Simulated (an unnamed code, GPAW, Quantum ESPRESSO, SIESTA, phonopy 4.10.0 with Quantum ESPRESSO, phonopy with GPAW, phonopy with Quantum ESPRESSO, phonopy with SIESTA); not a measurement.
**MgSi3 (Pm-3m): frozen phonons in the unit cell**

Wanted: relaxed cell and Γ modes of MgSi3 (Pm-3m), from more than one program.

Method: DFT LDA, scalar-relativistic, plane waves, PseudoDojo norm-conserving pseudopotentials (first level), in Quantum ESPRESSO 7.5.

The structure was built from a prototype and need not be the compound's stable phase.

## Step 1: Starting point

It takes space group Pm-3m (No. 221, cubic). The conventional cell has a = 4.026 Å, b = 4.026 Å, c = 4.026 Å, α = 90.00°, β = 90.00°, γ = 90.00°. Mg has 12 Si at 2.85 Å nearest. Nearest to Si lie 4 Mg at 2.85 Å and 8 Si at 2.85 Å. Farther neighbours are not listed.

Coordinates:

```cif
data_structure
_symmetry_space_group_name_H-M 'P 1'
_symmetry_Int_Tables_number 1
_cell_length_a 4.0265
_cell_length_b 4.0265
_cell_length_c 4.0265
_cell_angle_alpha 90.000
_cell_angle_beta 90.000
_cell_angle_gamma 90.000
_cell_volume 65.28
loop_
_atom_site_label
_atom_site_type_symbol
_atom_site_fract_x
_atom_site_fract_y
_atom_site_fract_z
_atom_site_occupancy
Mg1 Mg 0.00000 0.00000 0.00000 1
Si2 Si 0.00000 0.50000 0.50000 1
Si3 Si 0.50000 0.00000 0.50000 1
Si4 Si 0.50000 0.50000 0.00000 1
```

## Step 2: A first look

A cheap run with smearing and empty bands tells whether the crystal has a gap, which sets the smearing width and the k meshes later on.

This step: DFT LDA, scalar-relativistic, plane waves, PAW; PAW set soft_1 (unnamed code).

Contents of input.yaml:

```yaml
crystal:
  lattice:
    - [4.02649084, 0.0, 0.0]
    - [0.0, 4.02649084, 0.0]
    - [0.0, 0.0, 4.02649084]
  atoms:
    - { symbol: Mg, position: [0.0, 0.0, 0.0] }
    - { symbol: Si, position: [0.0, 0.5, 0.5] }
    - { symbol: Si, position: [0.5, 0.0, 0.5] }
    - { symbol: Si, position: [0.5, 0.5, 0.0] }
kpoints:
  mp_grid: { grid: [4, 4, 4] }
hamiltonian:
  xc: lda
  pseudopotentials: { kind: paw, paw: { folder: soft_1 }, xc_functional: pbe }
scf:
  occupations: { method: gaussian, width: 0.1 }
output:
  forces: true
  stress: true
  eigenvalues: true
```

Started as:

```console
dft run input.yaml --threads 4 --pin off --max-ram 9216MiB --backend cpu --events-out ev --progress --plain --runs-dir out
```

Numbers of over 12 decimals in the logs are rounded to 6 here.

The log of the run:

```text
Engine: dft, aarch64-unknown-linux-gnu
Pseudopotentials: kind: paw
Pseudopotential: Mg, paw, valence charge 10, recommended cutoff 420 eV (normal), soft_1/Mg.paw
Pseudopotential: Si, paw, valence charge 4, recommended cutoff 420 eV (normal), soft_1/Si.paw
Functional definition: SPW92
  exchange = slater_x
  correlation = pw_c
Crystal: 4 atoms, lattice volume = 65.280 Å³
Basis set: ecut = 420 eV, 1309 PW (Γ)
Bands: 15, of which v1, the nominal top of the filled ones, is band 11 counted from 1 (10 counted from 0)
Symmetry: 48 space group operations
Space group: Pm-3m (ITA 221), of the structure as read, at distance tolerance 4.0e-5 Å
k-points: 10 of 64
Non-local potential: Mg, projectors of the file, l = 0: 3, l = 1: 2, l = 2: 1
Non-local potential: Si, projectors of the file, l = 0: 2, l = 1: 2, l = 2: 1
PAW form: soft (Blöchl's): semilocal exchange-correlation on the pseudo side does not see the compensation charge
[...]
E_smearing   = -0.006841  (= −TS)
  E_closure    = 0.000000  (closes the sum)
  Σ components = -3726.702932   (vs F -3726.702932, Δ=0.00e0)
--- Forces (eV/Å), atoms counted from 1 ---
  atom   1  Mg    -0.00000000     0.00000000     0.00000000
  atom   2  Si    -0.00000000     0.00000000    -0.00000000
  atom   3  Si     0.00000000     0.00000000     0.00000000
  atom   4  Si    -0.00000000    -0.00000000     0.00000000
  max |Σ_I F_I| component: 1.31e-30 eV/Å
--- Stress (GPa, compression-positive) ---
       -7.392553       0.000000       0.000000
       -0.000000      -7.392553       0.000000
        0.000000       0.000000      -7.392553
  P = ⅓ Tr σ = -7.3926 GPa (-73.926 kbar)
--- Band table (eV; the first three rows and the last of 10) ---
  k-point 0: bands = [... 7 lower, 4.8390, 4.8390, 4.8390, 8.4849, 11.6626, 11.6626, 11.6626, 13.9419]
  k-point 1: bands = [... 7 lower, 5.3186, 5.3186, 7.1419, 9.5370, 9.5370, 9.5857, 10.7625, 11.7388]
  k-point 2: bands = [... 7 lower, 6.3068, 6.3068, 7.6076, 7.6076, 7.9531, 8.7384, 9.3825, 13.7489]
  k-point 9: bands = [... 7 lower, 2.7332, 3.6839, 3.6839, 3.6839, 7.1253, 16.2586, 16.2586, 16.2586]
[key lines of the parts left out:]
SCF converged after 6 iterations
Free energy (F): -3726.702932 eV
Fermi energy:    8.960361 eV
```

Run time: 1.6 s. Hardware: 4 threads of Arm Neoverse V1, shared host; peak memory 0.33 GiB.

Worked out from the results:

- pressure: -7.393 GPa
- volume per atom: 16.32 Å³
- gap on the k-mesh: 0 eV

No gap opens on this mesh, so smearing is kept; the start stands at -7.4 GPa.

## Step 3: Relaxing the cell, Quantum ESPRESSO LDA

A level has its own equilibrium cell, which is sought here; levels that aren't relaxed below take the first one's cell. Plane waves with PseudoDojo NC potentials: the basis doesn't move with the atoms and converges with the cutoff.

This step: DFT LDA, scalar-relativistic, plane waves, PseudoDojo norm-conserving pseudopotentials (Quantum ESPRESSO 7.5).

Contents of relax.py:

```python
import os
import numpy as np
from ase.io import read, write
from ase.calculators.espresso import Espresso, EspressoProfile
from ase.constraints import FixSymmetry
from ase.optimize import BFGS
from ase.filters import FrechetCellFilter

def calculator(label):
    return Espresso(profile=EspressoProfile(command='mpirun -n 4 pw.x -nk 4', pseudo_dir=os.path.abspath('pseudo')), directory=label,
                    pseudopotentials={'Mg': 'Mg.upf', 'Si': 'Si.upf'}, kpts=(10, 10, 10),
                    input_data=dict(ecutwfc=88.0, ecutrho=352.0, occupations='smearing', smearing='fd', degauss=0.00735, conv_thr=1e-10,
                                    mixing_beta=0.7, electron_maxstep=200, tprnfor=True, tstress=True, disk_io='none'))

atoms = read('POSCAR')
atoms.set_constraint(FixSymmetry(atoms, symprec=1e-3))
atoms.calc = calculator('relax')
opt = BFGS(FrechetCellFilter(atoms), trajectory='relax.traj')
if not opt.run(fmax=0.002, steps=80):
    raise RuntimeError('relaxation not converged')
print('cell', atoms.cell.cellpar().round(4), 'volume per atom', round(atoms.get_volume() / len(atoms), 4))
```

Contents of POSCAR:

```
Mg Si
 1.0000000000000000
     4.0264908400000001    0.0000000000000000    0.0000000000000000
     0.0000000000000000    4.0264908400000001    0.0000000000000000
     0.0000000000000000    0.0000000000000000    4.0264908400000001
 Mg  Si 
   1   3
Direct
  0.0000000000000000  0.0000000000000000  0.0000000000000000
  0.0000000000000000  0.5000000000000000  0.5000000000000000
  0.5000000000000000  0.0000000000000000  0.5000000000000000
  0.5000000000000000  0.5000000000000000  0.0000000000000000
```

Started as:

```console
python relax.py
```

The log of the run:

```text
[clock times left out]
Step          Energy          fmax
BFGS:    0    -1960.046560        0.507939
BFGS:    1    -1960.057218        0.471978
BFGS:    2    -1960.120834        0.037339
BFGS:    3    -1960.121208        0.002329
BFGS:    4    -1960.121209        0.000014
cell [ 3.9311  3.9311  3.9311 90.     90.     90.    ] volume per atom 15.1872
```

Relaxation path:

| step | energy less that of the first step (eV) | volume (Å³) |
| --- | --- | --- |
| 1 | 0.0000 | 65.28 |
| 2 | -0.0107 | 64.93 |
| 3 | -0.0743 | 60.45 |
| 4 | -0.0746 | 60.77 |
| 5 | -0.0746 | 60.75 |

| conventional cell, symmetrised | before | after | change |
| --- | --- | --- | --- |
| a (Å) | 4.026 | 3.931 | -2.4 % |
| b (Å) | 4.026 | 3.931 | -2.4 % |
| c (Å) | 4.026 | 3.931 | -2.4 % |
| volume (Å³/atom) | 16.32 | 15.19 | -6.9 % |

The relaxed structure:

```xyz
4
Lattice="3.9311 0.0000 0.0000 0.0000 3.9311 0.0000 0.0000 0.0000 3.9311" Properties=species:S:1:pos:R:3 pbc="T T T"
Mg    0.0000    0.0000    0.0000
Si    0.0000    1.9655    1.9655
Si    1.9655    0.0000    1.9655
Si    1.9655    1.9655    0.0000
```

Worked out from the results:

```yaml
volume_per_atom: 15.19 Å³
```

The cutoff is raised for this step, since the stress converges more slowly than the forces and a low one would shrink the cell.

## Step 4: Displaced cells, Quantum ESPRESSO LDA (own cell)

At the zone centre all cells move alike, so single atoms of the unit cell are moved, by 0.03 Å along the few directions that symmetry leaves unlike.

Contents of forces.py:

```python
import os
import numpy as np
from ase.io import read, write
from ase.calculators.espresso import Espresso, EspressoProfile
from glob import glob

def calculator(label):
    return Espresso(profile=EspressoProfile(command='mpirun -n 4 pw.x -nk 4', pseudo_dir=os.path.abspath('pseudo')), directory=label,
                    pseudopotentials={'Mg': 'Mg.upf', 'Si': 'Si.upf'}, kpts=(10, 10, 10),
                    input_data=dict(ecutwfc=76.0, ecutrho=304.0, occupations='smearing', smearing='fd', degauss=0.00735, conv_thr=1e-10,
                                    mixing_beta=0.7, electron_maxstep=200, tprnfor=True, tstress=False, disk_io='none'))

forces = []
for name in sorted(glob('POSCAR-*')):
    atoms = read(name, format='vasp')
    atoms.calc = calculator(name.replace('POSCAR', 'disp'))
    forces.append(atoms.get_forces())
    print(name, 'energy', round(atoms.get_potential_energy(), 6), 'eV  largest force', round(float(abs(forces[-1]).max()), 5), 'eV/A', flush=True)
np.save('forces.npy', np.array(forces))
```

Contents of POSCAR:

```
Mg Si
 1.0000000000000000
     3.9310825999999977    0.0000000000000000    0.0000000000000000
     0.0000000000000000    3.9310825999999977    0.0000000000000000
     0.0000000000000000    0.0000000000000000    3.9310825999999977
 Mg  Si 
   1   3
Direct
  0.0000000000000000  0.0000000000000000  0.0000000000000000
  0.0000000000000000  0.5000000000000000  0.5000000000000000
  0.5000000000000000  0.0000000000000000  0.5000000000000000
  0.5000000000000000  0.5000000000000000  0.0000000000000000
```

Contents of displace.py:

```python
import phonopy
from phonopy.interface.calculator import read_crystal_structure, write_supercells_with_displacements

cell, info = read_crystal_structure('POSCAR', interface_mode='vasp')
ph = phonopy.Phonopy(cell, supercell_matrix=[1, 1, 1], primitive_matrix='P')
ph.generate_displacements(distance=0.03)
write_supercells_with_displacements('vasp', ph.supercell, ph.supercells_with_displacements)
ph.save('phonopy_disp.yaml')
print(len(ph.supercells_with_displacements), 'displaced supercells of', len(ph.supercell), 'atoms')
```

Started as:

```console
python displace.py
python forces.py
```

The log of the run:

```text
POSCAR-001 energy -1960.112504 eV  largest force 0.1617 eV/A
POSCAR-002 energy -1960.114599 eV  largest force 0.07064 eV/A
```

The largest force components lie between 0.071 and 0.16 eV/Å.

## Step 5: From forces to phonons, Quantum ESPRESSO LDA (own cell)

Forces over shifts give the constants, symmetry fills in the rest, and the drift of the forces is removed so that the acoustic modes vanish at Γ.

Contents of phonons.py:

```python
import numpy as np
import phonopy

ph = phonopy.load('phonopy_disp.yaml', produce_fc=False, is_nac=False)
f = np.load('forces.npy')
ph.forces = f - f.mean(axis=1, keepdims=True)
ph.produce_force_constants()
ph.symmetrize_force_constants()
ph.run_qpoints([[0, 0, 0]])
print('THz', np.round(ph.qpoints.frequencies[0], 3))
ph.set_irreps([0, 0, 0], degeneracy_tolerance=0.05)
ph.show_irreps()
```

Started as:

```console
python phonons.py
```

The log of the run:

```text
THz [-3.854 -3.854 -3.854 -0.    -0.     0.     4.055  4.055  4.055  9.419
  9.419  9.419]

-------------------------------
  Irreducible representations
-------------------------------
q-point: [0. 0. 0.]
Point group: m-3m
Point group at q-point: m-3m

Original rotation matrices:

     1         2         3         4         5         6
 --------  --------  --------  --------  --------  --------
  1  0  0  -1  0  0   0 -1  0   0  1  0  -1  0  0   1  0  0
  0  1  0   0 -1  0   1  0  0  -1  0  0   0 -1  0   0  1  0
  0  0  1   0  0 -1   0  0  1   0  0 -1   0  0  1   0  0 -1

     7         8         9        10        11        12
 --------  --------  --------  --------  --------  --------
  0  1  0   0 -1  0   1  0  0  -1  0  0   0 -1  0   0  1  0
 -1  0  0   1  0  0   0 -1  0   0  1  0  -1  0  0   1  0  0
  0  0  1   0  0 -1   0  0 -1   0  0  1   0  0 -1   0  0  1

    13        14        15        16        17        18
 --------  --------  --------  --------  --------  --------
 -1  0  0   1  0  0   0  1  0   0 -1  0   0  0  1   0  0 -1
  0  1  0   0 -1  0   1  0  0  -1  0  0   1  0  0  -1  0  0
  0  0 -1   0  0  1   0  0 -1   0  0  1   0  1  0   0 -1  0

    19        20        21        22        23        24
 --------  --------  --------  --------  --------  --------
  0  0  1   0  0 -1   0  0  1   0  0 -1   0  0  1   0  0 -1
  0 -1  0   0  1  0  -1  0  0   1  0  0   0  1  0   0 -1  0
  1  0  0  -1  0  0   0 -1  0   0  1  0  -1  0  0   1  0  0

    25        26        27        28        29        30
 --------  --------  --------  --------  --------  --------
  0  0 -1   0  0  1   0  0 -1   0  0  1   0  0 -1   0  0  1
  1  0  0  -1  0  0   0 -1  0   0  1  0  -1  0  0   1  0  0
  0 -1  0   0  1  0  -1  0  0   1  0  0   0  1  0   0 -1  0

    31        32        33        34        35        36
 --------  --------  --------  --------  --------  --------
  0  0 -1   0  0  1   0  1  0   0 -1  0   1  0  0  -1  0  0
[...]
37        38        39        40        41        42
 --------  --------  --------  --------  --------  --------
[...]
43        44        45        46        47        48
 --------  --------  --------  --------  --------  --------
[...]
Transformation matrix:

 1.000  0.000  0.000
 0.000  1.000  0.000
 0.000  0.000  1.000

Rotation matrices after transformation matrix:

     E         i        C4        S4       C4^2       sgh
 --------  --------  --------  --------  --------  --------
[...]
C4        S4       C4^2       sgh       C2        sgd
 --------  --------  --------  --------  --------  --------
[...]
C4^2       sgh       C2        sgd       C3        S6
 --------  --------  --------  --------  --------  --------
[...]
C2        sgd       C3        S6        C4        S4
 --------  --------  --------  --------  --------  --------
[...]
C3        S6        C2        sgd       C3        S6
 --------  --------  --------  --------  --------  --------
[...]
C4        S4        C3        S6        C4        S4
 --------  --------  --------  --------  --------  --------
[...]
0  1  0   0 -1  0   0  0  1   0  0 -1   0  0  1   0  0 -1
  1  0  0  -1  0  0   1  0  0  -1  0  0   0 -1  0   0  1  0

    C3        S6        C2        sgd       C3        S6
 --------  --------  --------  --------  --------  --------
  0 -1  0   0  1  0  -1  0  0   1  0  0   0 -1  0   0  1  0
  0  0  1   0  0 -1   0  0  1   0  0 -1   0  0 -1   0  0  1
 -1  0  0   1  0  0   0  1  0   0 -1  0   1  0  0  -1  0  0

    C2        sgd       C3        S6        C4        S4
 --------  --------  --------  --------  --------  --------
 -1  0  0   1  0  0   0  1  0   0 -1  0   1  0  0  -1  0  0
  0  0 -1   0  0  1   0  0 -1   0  0  1   0  0 -1   0  0  1
  0 -1  0   0  1  0  -1  0  0   1  0  0   0  1  0   0 -1  0

Character table:

  1 (  -3.854): T1u
    ( 3,   0.0) ( 3, 180.0) ( 1,   0.0) ( 1, 180.0) ( 1, 180.0) ( 1,   0.0)
    ( 1,   0.0) ( 1, 180.0) ( 1, 180.0) ( 1,   0.0) ( 1, 180.0) ( 1,   0.0)
    ( 1, 180.0) ( 1,   0.0) ( 1, 180.0) ( 1,   0.0) ( 0,   0.0) ( 0,   0.0)
    ( 1, 180.0) ( 1,   0.0) ( 0,   0.0) ( 0,   0.0) ( 1,   0.0) ( 1, 180.0)
    ( 0,   0.0) ( 0,   0.0) ( 1, 180.0) ( 1,   0.0) ( 0,   0.0) ( 0,   0.0)
    ( 1,   0.0) ( 1, 180.0) ( 0,   0.0) ( 0,   0.0) ( 1,   0.0) ( 1, 180.0)
    ( 0,   0.0) ( 0,   0.0) ( 1, 180.0) ( 1,   0.0) ( 0,   0.0) ( 0,   0.0)
    ( 1, 180.0) ( 1,   0.0) ( 0,   0.0) ( 0,   0.0) ( 1,   0.0) ( 1, 180.0)

  4 (  -0.000): T1u
    ( 3,   0.0) ( 3, 180.0) ( 1,   0.0) ( 1, 180.0) ( 1, 180.0) ( 1,   0.0)
    ( 1,   0.0) ( 1, 180.0) ( 1, 180.0) ( 1,   0.0) ( 1, 180.0) ( 1,   0.0)
    ( 1, 180.0) ( 1,   0.0) ( 1, 180.0) ( 1,   0.0) ( 0,   0.0) ( 0,   0.0)
    ( 1, 180.0) ( 1,   0.0) ( 0,   0.0) ( 0,   0.0) ( 1,   0.0) ( 1, 180.0)
    ( 0,   0.0) ( 0,   0.0) ( 1, 180.0) ( 1,   0.0) ( 0,   0.0) ( 0,   0.0)
    ( 1,   0.0) ( 1, 180.0) ( 0,   0.0) ( 0,   0.0) ( 1,   0.0) ( 1, 180.0)
    ( 0,   0.0) ( 0,   0.0) ( 1, 180.0) ( 1,   0.0) ( 0,   0.0) ( 0,   0.0)
    ( 1, 180.0) ( 1,   0.0) ( 0,   0.0) ( 0,   0.0) ( 1,   0.0) ( 1, 180.0)

  7 (   4.055): T2u
[...]
10 (   9.419): T1u
    ( 3,   0.0) ( 3, 180.0) ( 1,   0.0) ( 1, 180.0) ( 1, 180.0) ( 1,   0.0)
    ( 1,   0.0) ( 1, 180.0) ( 1, 180.0) ( 1,   0.0) ( 1, 180.0) ( 1,   0.0)
    ( 1, 180.0) ( 1,   0.0) ( 1, 180.0) ( 1,   0.0) ( 0,   0.0) ( 0,   0.0)
    ( 1, 180.0) ( 1,   0.0) ( 0,   0.0) ( 0,   0.0) ( 1,   0.0) ( 1, 180.0)
    ( 0,   0.0) ( 0,   0.0) ( 1, 180.0) ( 1,   0.0) ( 0,   0.0) ( 0,   0.0)
    ( 1,   0.0) ( 1, 180.0) ( 0,   0.0) ( 0,   0.0) ( 1,   0.0) ( 1, 180.0)
    ( 0,   0.0) ( 0,   0.0) ( 1, 180.0) ( 1,   0.0) ( 0,   0.0) ( 0,   0.0)
    ( 1, 180.0) ( 1,   0.0) ( 0,   0.0) ( 0,   0.0) ( 1,   0.0) ( 1, 180.0)
```

Numbers from this step:

| Quantity | Value |
| --- | --- |
| highest optical zone-centre mode (no LO-TO term) | 314.2 cm⁻¹ |
| lowest optical zone-centre mode | -128.6 cm⁻¹ |

No LO-TO term; unit eigenvectors of the mass-weighted matrix. Modes at Γ, with each element's share of the kinetic energy (negative means imaginary):

| mode | frequency (cm⁻¹) | symmetry | Mg % | Si % |
| --- | --- | --- | --- | --- |
| 1 | -128.6 | T1u | 14 | 86 |
| 2 | -128.6 | T1u | 14 | 86 |
| 3 | -128.6 | T1u | 14 | 86 |
| 4 | 0.0 | T1u | 22 | 78 |
| 5 | 0.0 | T1u | 22 | 78 |
| 6 | 0.0 | T1u | 22 | 78 |
| 7 | 135.3 | T2u | 0 | 100 |
| 8 | 135.3 | T2u | 0 | 100 |
| 9 | 135.3 | T2u | 0 | 100 |
| 10 | 314.2 | T1u | 63 | 37 |
| 11 | 314.2 | T1u | 63 | 37 |
| 12 | 314.2 | T1u | 63 | 37 |

Displacements in mode 1 (-128.6 cm⁻¹), the largest set to 1:
```
Mg1  0.32 -0.06 -0.47
Si2 -0.67 -0.04 -0.30
Si3  0.20  0.12 -0.30
Si4  0.20 -0.04  1.00
```

Displacements in mode 10 (314.2 cm⁻¹), the largest set to 1:
```
Mg1  0.00  0.37  1.00
Si2  0.00 -0.18 -0.49
Si3  0.00  0.04 -0.49
Si4  0.00 -0.18  0.12
```

The lowest optical mode at Γ is imaginary, 129i cm⁻¹.

## Step 6: The level's own cell, SIESTA LDA SZP

A level has its own equilibrium cell, which is sought here; levels that aren't relaxed below take the first one's cell. Strictly confined atomic orbitals (SZP) keep the basis small; forces then carry an error of the basis and a ripple from the real-space grid.

This step: DFT LDA, numerical atomic orbitals (SZP), PseudoDojo norm-conserving pseudopotentials converted to PSML (SIESTA 5.4.2).

Contents of relax.py:

```python
import os
import numpy as np
from ase.io import read, write
from ase.units import Rydberg
from ase.calculators.siesta import Siesta
from ase.calculators.siesta.parameters import Species
from ase.constraints import FixSymmetry
from ase.optimize import BFGS
from ase.filters import FrechetCellFilter

def calculator(label):
    return Siesta(label='siesta', directory=label, command='mpirun -n 4 siesta < PREFIX.fdf > PREFIX.out', xc='PW92', basis_set='SZP',
                  energy_shift=0.005 * Rydberg, mesh_cutoff=800 * Rydberg, spin='non-polarized', pseudo_path=os.path.abspath('pseudo'), symlink_pseudos=True,
                  species=[Species(symbol=e, basis_set='SZP', pseudopotential=e + '.psml') for e in ['Mg', 'Si']],
                  fdf_arguments={'kgrid.MonkhorstPack': ['10 0 0 0.0', '0 10 0 0.0', '0 0 10 0.0'], 'SCF.DM.Tolerance': 1e-6, 'MaxSCFIterations': 200, 'SCF.MustConverge': True,
                                 'ElectronicTemperature': '0.1 eV', 'SCF.Mixer.Weight': 0.2, 'SCF.Mixer.History': 8, 'Diag.ParallelOverK': True,
                                 'Grid.CellSampling': ['0.5 0.5 0.0', '0.5 0.0 0.5', '0.0 0.5 0.5']})

atoms = read('POSCAR')
atoms.set_constraint(FixSymmetry(atoms, symprec=1e-3))
atoms.calc = calculator('relax')
opt = BFGS(FrechetCellFilter(atoms), trajectory='relax.traj')
if not opt.run(fmax=0.002, steps=80):
    raise RuntimeError('relaxation not converged')
print('cell', atoms.cell.cellpar().round(4), 'volume per atom', round(atoms.get_volume() / len(atoms), 4))
```

POSCAR is that of step 4.

Started as:

```console
python relax.py
```

The log of the run:

```text
[clock times left out]
Step          Energy          fmax
BFGS:    0    -1958.463837        0.374530
BFGS:    1    -1958.469583        0.343078
BFGS:    2    -1958.500781        0.018870
BFGS:    3    -1958.500874        0.000763
cell [ 3.9976  3.9976  3.9976 90.     90.     90.    ] volume per atom 15.9711
```

Relaxation path:

| step | energy less that of the first step (eV) | volume (Å³) |
| --- | --- | --- |
| 1 | 0.0000 | 60.75 |
| 2 | -0.0057 | 60.99 |
| 3 | -0.0369 | 63.72 |
| 4 | -0.0370 | 63.88 |

| conventional cell, symmetrised | before | after | change |
| --- | --- | --- | --- |
| a (Å) | 3.931 | 3.998 | +1.7 % |
| b (Å) | 3.931 | 3.998 | +1.7 % |
| c (Å) | 3.931 | 3.998 | +1.7 % |
| volume (Å³/atom) | 15.19 | 15.97 | +5.2 % |

Final coordinates:

```xyz
4
Lattice="3.9976 0.0000 0.0000 0.0000 3.9976 0.0000 0.0000 0.0000 3.9976" Properties=species:S:1:pos:R:3 pbc="T T T"
Mg    0.0000    0.0000    0.0000
Si    0.0000    1.9988    1.9988
Si    1.9988    0.0000    1.9988
Si    1.9988    1.9988    0.0000
```

Numbers from this step:

| Item | Value |
| --- | --- |
| volume per atom | 15.97 Å³ |

Its volume is 5.2 % above that of the first level, more than one functional should allow: the basis or the potentials of one of the two are at fault.

[end of part 1 of 2]

[Host names and launcher messages were left out of these logs when they were recorded.]

[Logs are printed without paths, hosts, clocks, repeated set-up lines and the standing remarks that a program may print on its own settings, such as how far it seeks lower states.]

[Hosts, paths, dates, database ids (printed as entryN), source tags and the programs' standing remarks are cut or masked in the printed files.]
